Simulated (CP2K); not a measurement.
The N K edge of pyrrolidine was computed by TDDFT (CP2K XAS_TDP, aug-cc-pVDZ, TDA) at these levels: PBE, PBEh(45%) and PBEh(45%) + GW2X. The first three lines of N4 (bonded to 2 C and H) with a strength over 0.0015, energy in eV and strength:

```tsv
run	first	second	third
1	379.97 (0.002)	382.84 (0.003)	383.65 (0.002)
2	397.61 (0.013)	399.05 (0.004)	399.15 (0.003)
3	402.73 (0.013)	404.16 (0.004)	404.26 (0.003)
```

Q: Which run is which?

Run 1: PBE (0 % exact exchange). Run 2: PBEh(45%) (45 % exact exchange). Run 3: PBEh(45%) + GW2X (45 % exact exchange). Self-interaction lifts the core level, so the uncorrected lines rise with the share of exact exchange. The GW2X run keeps the spacings of its parent: 1.43 eV between the first two lines in run 3, 1.44 eV in run 2. Its shift is +5.12 eV, since the Kohn–Sham level at this share of exchange lies that far above the quasiparticle level.

What the underlying runs cost (CP2K, core-level spectrum, C4H9N, 14 atoms, basis aug-cc-pVDZ), all on 2 threads of Arm Neoverse V1, shared host:

| level | runs | wall time |
| --- | --- | --- |
| PBEh(45%), all-electron | 2 | 26 to 68 s each |
| PBE, all-electron | 1 | 33 s |

[Banner, clock and machine lines of the logs are left out without a mark of their own.]

[Logs are printed without paths, hosts, clocks, repeated set-up lines and the standing remarks that a program may print on its own settings, such as how far it seeks lower states.]

[Hosts, paths, dates, database ids (printed as entryN), source tags and the programs' standing remarks are cut or masked in the printed files.]
